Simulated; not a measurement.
**Optical response of Tl**

What colour and refractive index does Tl have at this level of theory?

Program: an electronic-structure code. Level of theory: DFT, r2SCAN, plane-wave PAW, default files, scalar-relativistic, independent-particle optical response without local fields. Results are calculated unless marked as measured.

**1. Starting point**

The structure is hexagonal, space group P6_3/mmc (No. 194). Conventional cell: a = 3.456 Å, b = 3.456 Å, c = 5.525 Å, α = 90.00°, β = 90.00°, γ = 120.00°. Nearest to Tl lie 12 Tl at 3.41 to 3.46 Å.

**2. Ground state and bands**

First the ground state: is it a metal or has it a gap?

This step: DFT, r2SCAN, plane-wave PAW, default files, scalar-relativistic, ground state.

input.yaml reads:

```yaml
crystal:
  lattice:
    - [3.456, 0.0, 0.0]
    - [-1.728, 2.9929837955, 0.0]
    - [0.0, 0.0, 5.525]
  atoms:
    - { symbol: Tl, position: [0.6666666667, 0.3333333333, 0.75] }
    - { symbol: Tl, position: [0.3333333333, 0.6666666667, 0.25] }
kpoints:
  mp_grid: { grid: [8, 8, 5] }
  band_path:
    path:
      - [[0.0, 0.0, 0.0], [0.5, 0.0, 0.0], [0.33333333, 0.33333333, 0.0], [0.0, 0.0, 0.0], [0.0, 0.0, 0.5], [0.5, 0.0, 0.5], [0.33333333, 0.33333333, 0.5], [0.0, 0.0, 0.5]]
      - [[0.5, 0.0, 0.5], [0.5, 0.0, 0.0]]
      - [[0.33333333, 0.33333333, 0.0], [0.33333333, 0.33333333, 0.5]]
    npoints: 5
scf:
  occupations: { method: fermi_dirac, width: 0.05 }
  n_extra_bands: 6
hamiltonian:
  xc: r2scan
  pseudopotentials: { kind: paw }
output:
  forces: true
  stress: true
  populations: true
  write_bands: true
```

The run is started by

```console
$ dft run input.yaml --threads 4 --pin off --max-ram 8192MiB --backend cpu --events-out ev --progress --plain --runs-dir out
```

Numbers of over 12 decimals in the logs are rounded to 6 here.

The log of the run:

```text
scf.n_extra_bands = 6 over 13 filled bands (N_el = 26.0): the run solves 19 bands
Engine: dft, x86_64-unknown-linux-gnu
Pseudopotentials: kind: paw
Pseudopotential: Tl, paw, valence charge 13, recommended cutoff 500 eV (meta_gga), Tl.paw
Functional definition: r2SCAN
  parameter k0 = 0.174
  parameter k1 = 0.065
  parameter a1 = 4.9479
  exchange = r2scan_x(k0 = k0, k1 = k1, a1 = a1)
  correlation = r2scan_c
Crystal: 2 atoms, lattice volume = 57.149 Å³
Basis set: ecut = 500 eV, 1461 PW (Γ), exchange–correlation on 108×108×180 points (64 copies of the dense FFT grid, shifted against one another)
Bands: 19, of which v1, the nominal top of the filled ones, is band 13 counted from 1 (12 counted from 0)
Symmetry: 24 space group operations
Space group: P63/mmc (ITA 194), of the structure as read, at distance tolerance 3.9e-5 Å
k-points: 30 of 320
Non-local potential: Tl, projectors of the file, l = 0: 2, l = 1: 2, l = 2: 2, l = 3: 1
PAW form: soft (Blöchl's): semilocal exchange-correlation on the pseudo side does not see the compensation charge
PAW frozen core: Tl, regenerated for the run's functional (the file was generated under x = pbe(κ = 0.804, μ = 0.219515), c = pbe(β = 0.066725))
PAW one-centre angular grid: Tl, 590 points (default); XC on 160 Gauss nodes
Initial density: superposition of atomic densities (neutral atoms: chi_scale 0, normalization atom), corrected by the library's trained network
Initial wavefunctions: pseudopotential atomic-orbital guess
Functional: x = r2scan, c = r2scan; τ floored in thin density (d = 2e-4 eV/Å³)
SCF iter   1: F=—  HF=-22917.135814 eV  |F-HF|=—  |Δ(HF+E_count)|=         —  Δρ=8.23e-3  dr2=3.57e-2  dr2_τ=1.23e-2  ethr=1.77e-3  ⟨swp⟩=6.3  Hψ=3063  notcnv=0
preconditioner: auto → Kerker (q_TF=auto, 2.393 Å⁻¹)  [metal: Δε(μ)=0.074 eV  Ē_g=16.144 eV  σ=0.050 eV  W_gap=0.35  n_scr=22 (ndim 8)  ℏωp=25.0 eV  f_vac=0.000  D(μ)=1.12/eV (n_scr^D=2)]
SCF iter   2: F=—  HF=-22917.129083 eV  |F-HF|=—  |Δ(HF+E_count)|=   6.73e-3  Δρ=3.49e-3  dr2=7.87e-3  dr2_τ=5.13e-4  ethr=1.37e-4  ⟨swp⟩=3.0  Hψ=1345  notcnv=0  defer=30
SCF iter   3: F=—  HF=-22917.127760 eV  |F-HF|=—  |Δ(HF+E_count)|=   1.32e-3  Δρ=8.07e-4  dr2=5.38e-4  dr2_τ=8.58e-6  ethr=3.03e-5  ⟨swp⟩=2.0  Hψ=1070  notcnv=0  defer=30
SCF iter   4: F=—  HF=-22917.128093 eV  |F-HF|=—  |Δ(HF+E_count)|=   3.33e-4  Δρ=2.18e-4  dr2=4.21e-5  dr2_τ=1.26e-6  ethr=2.07e-6  ⟨swp⟩=2.9  Hψ=957  notcnv=0  defer=30
SCF iter   5: F=—  HF=-22917.128126 eV  |F-HF|=—  |Δ(HF+E_count)|=   3.30e-5  Δρ=4.77e-5  dr2=1.26e-6  dr2_τ=3.82e-8  ethr=1.62e-7  ⟨swp⟩=2.0  Hψ=926  notcnv=0  defer=30
SCF iter   6: F=—  HF=-22917.128128 eV  |F-HF|=—  |Δ(HF+E_count)|=   2.06e-6  Δρ=2.25e-5  dr2=2.85e-7  dr2_τ=9.63e-9  ethr=3.85e-10  ⟨swp⟩=8.5  Hψ=2937  notcnv=0
SCF iter   7: F=-22917.128128 eV  HF=-22917.128128 eV  |F-HF|=2.92e-8  |Δ(HF+E_count)|=   2.90e-7  Δρ=7.32e-6  dr2=4.17e-8  dr2_τ=9.58e-10  ethr=3.85e-10  ⟨swp⟩=5.1  Hψ=2443  notcnv=0
SCF 1 converged in 7 iterations: F = -22917.128128 eV  dr2 = 4.17e-8
  greatest PAW one-centre occupation: 0.960 electrons in one spin orbital (limit 2), on the Tl atom at site 1 (counted from 0), in its partial waves of l = 2
NSCF: frozen V_eff on 48 k-points
SCF converged after 7 iterations
Free energy (F): -22917.128128 eV
Harris-Foulkes:  -22917.128128 eV  (|F-HF|=2.92e-8)
Internal energy: -22917.119343 eV  (E = F + TS)
E sigma→0 (E₀):  -22917.123736 eV
Entropy (-TS):   -0.008785 eV (-4.392 meV/atom)
Fermi energy:    10.460073 eV
--- Per-component energies (eV) ---
  E_band       = 2.506474
  E_kinetic    = 669.424743
  E_local      = -1754.041085  (includes V_loc(G=0)·N_el)
  E_nonlocal   = 634.603937
  E_hartree    = 650.539872
  E_xc         = -437.740793
  E_vxc        = -314.074711  (∫ρ·V_xc dr)
  E_paw        = -20383.175409  (= ΣΔE_a)
  E_vpaw       = -558.595588  (= ΣTr[D̂ρ^β])
  E_aug_tail   = 0.000034  (compensation charges beyond the density's cutoff)
  E_vtau       = 24.105569  (kinetic-family band-sum trace: ∫τ·v_τ [+ j·A + Jᵃ·Aᵃ] dr)
  E_ewald      = -2298.810164
  E_core_change = 2.079522  (= ΣΔE_core)
  E_smearing   = -0.008785  (= −TS)
  E_closure    = 0.000000  (closes the sum)
  Σ components = -22917.128128   (vs F -22917.128128, Δ=0.00e0)
--- Forces (eV/Å), atoms counted from 1 ---
  atom   1  Tl     0.00000000    -0.00000000     0.00000000
  atom   2  Tl     0.00000000     0.00000000     0.00000000
  max |Σ_I F_I| component: 4.63e-18 eV/Å
--- Stress (GPa, compression-positive) ---
        1.699083       0.000000       0.000000
        0.000000       1.699083       0.000000
        0.000000       0.000000       3.062308
  P = ⅓ Tr σ = 2.1535 GPa (21.535 kbar)
--- Band table (eV; the first three rows and the last of 30) ---
  k-point 0: bands = [... 9 lower, -1.2999, -0.0652, 5.0385, 7.4844, 18.6054, 18.6054, 20.7648, 20.7648, ... 2 higher]
  k-point 1: bands = [... 9 lower, -1.3164, 0.1654, 3.7262, 9.2485, 18.7853, 18.7853, 19.2631, 20.5451, ... 2 higher]
  k-point 2: bands = [... 9 lower, -1.3724, 0.8821, 2.0944, 12.2275, 15.6460, 19.2859, 19.2859, 19.9640, ... 2 higher]
  k-point 29: bands = [... 9 lower, -1.2701, 5.6750, 6.0517, 8.9767, 9.4985, 11.0127, 12.0593, 17.2643, ... 2 higher]
--- Löwdin populations: 2 sites ---
  site symbol       q [e]
     0     Tl     12.9813
     1     Tl     12.9813
  spilling = 0.001435 (of n_electrons = 26.000000)
```

It took 2.3 s on 4 threads of Intel Xeon at 2.70GHz, shared host; peak memory 0.5 GiB.

Reading the cycles: dr2 is the Hartree energy of the density residual (eV), the measure of convergence; HF is the Harris–Foulkes estimate of the energy, which meets the free energy F at convergence.

Read-outs, printed or worked out from the files:

* free energy: -22917.1281 eV
* Fermi energy: 10.46 eV
* electrons: 26
* symmetry operations: 24
* pressure: 2.153 GPa
* volume: 57.15 Å³
* gap on the path: 0 eV

There are states at the Fermi level within the smearing, so the occupations stay smeared and the carriers get a Drude term. The cell is left with a pressure of 2.2 GPa, as it stands unrelaxed at this level.

The electronic bands at the labelled points (eV, zero at the Fermi level; # counts the bands kept):

```
          point      #5      #6     #7     #8     #9    #10    #11    #12
              Γ  -11.76  -10.53  -5.42  -2.98   8.14   8.14  10.30  10.30
0.40 of the way  -11.73   -9.72  -4.92  -2.00   3.23   6.02   6.90   9.35
              M  -11.71   -6.14  -4.96  -0.78   0.47   1.33   3.93   3.95
0.40 of the way  -11.72   -5.94  -4.81  -0.74   0.79   1.64   2.47   3.99
              K  -11.75   -4.92  -4.92  -1.37   1.79   1.79   2.83   3.18
0.40 of the way  -11.73   -8.11  -4.05  -0.26   0.76   1.41   5.15   6.27
              Γ  -11.76  -10.53  -5.42  -2.98   8.14   8.14  10.30  10.30
0.40 of the way  -11.78  -10.29  -6.73  -1.21   8.32   8.32   8.80  10.09
              A  -11.88   -9.03  -9.03   3.43   3.43   9.16   9.16   9.16
0.40 of the way  -11.88   -8.23  -8.23   3.34   3.34   5.23   5.23   7.58
              L  -11.74   -5.04  -5.04  -2.38  -2.38   5.67   5.67   6.29
0.60 of the way  -11.73   -4.70  -4.70  -1.70  -1.70   1.93   1.93   7.41
              H  -11.75   -4.38  -4.38  -0.99  -0.99   0.20   0.20   7.83
0.40 of the way  -11.74   -6.68  -6.68   0.99   0.99   3.38   3.38   6.11
              A  -11.88   -9.03  -9.03   3.43   3.43   9.16   9.16   9.16
      jump to L  -11.74   -5.04  -5.04  -2.38  -2.38   5.67   5.67   6.29
0.40 of the way  -11.70   -5.71  -4.70  -2.44  -1.19   4.12   4.59   6.01
              M  -11.71   -6.14  -4.96  -0.78   0.47   1.33   3.93   3.95
      jump to K  -11.75   -4.92  -4.92  -1.37   1.79   1.79   2.83   3.18
0.60 of the way  -11.77   -4.60  -4.60  -0.77  -0.32  -0.32   1.46   6.22
              H  -11.75   -4.38  -4.38  -0.99  -0.99   0.20   0.20   7.83
```

The electronic bands as a text plot (rows in eV, shown from -8.0 to 6.9 only):

```
    6.6 |  **     *  *  **  **         *   *             *
    6.0 | ***           **  **          ***       ****    *    *
    5.4 |      *        **           ***  *              *
    4.8 |    **    *  **                   *        **    *   *
    4.1 |    *******  **  **                              ****
    3.5 |  **    *  *             *****     *     **  ***
    2.9 |            ***  **                        **       *
    2.3 |         ***                                         *
    1.6 |      * *********                   *  **         *   *
    1.0 |       * **    **             *      *   **        **  *
    0.4 |    *****    **         *             *           ** *
   -0.2 |             ****                                     **
   -0.8 |    *******                    **     ***          * ***
   -1.5 |           **    **    *            **           ** *
   -2.1 |  **                             ***            *
   -2.7 |**                 ****                         **
   -3.3 |
   -4.0 |      *      ****
   -4.6 |    **   ***     **                ****         **  ****
   -5.2 |****   **  **      ***           **    **       * **
   -5.8 |        ***           *        **                **
   -6.4 |       *     **        *                 **        *
   -7.1 |      *                       *
   -7.7 |                        *                  **
         Γ      M    K        Γ   A       L    H       A|L M|K  H
```

(Continued in part 2 of 2.)

[Logs are printed without paths, hosts, clocks, repeated set-up lines and the standing remarks that a program may print on its own settings, such as how far it seeks lower states.]

[Hosts, paths, dates, database ids (printed as entryN), source tags and the programs' standing remarks are cut or masked in the printed files.]
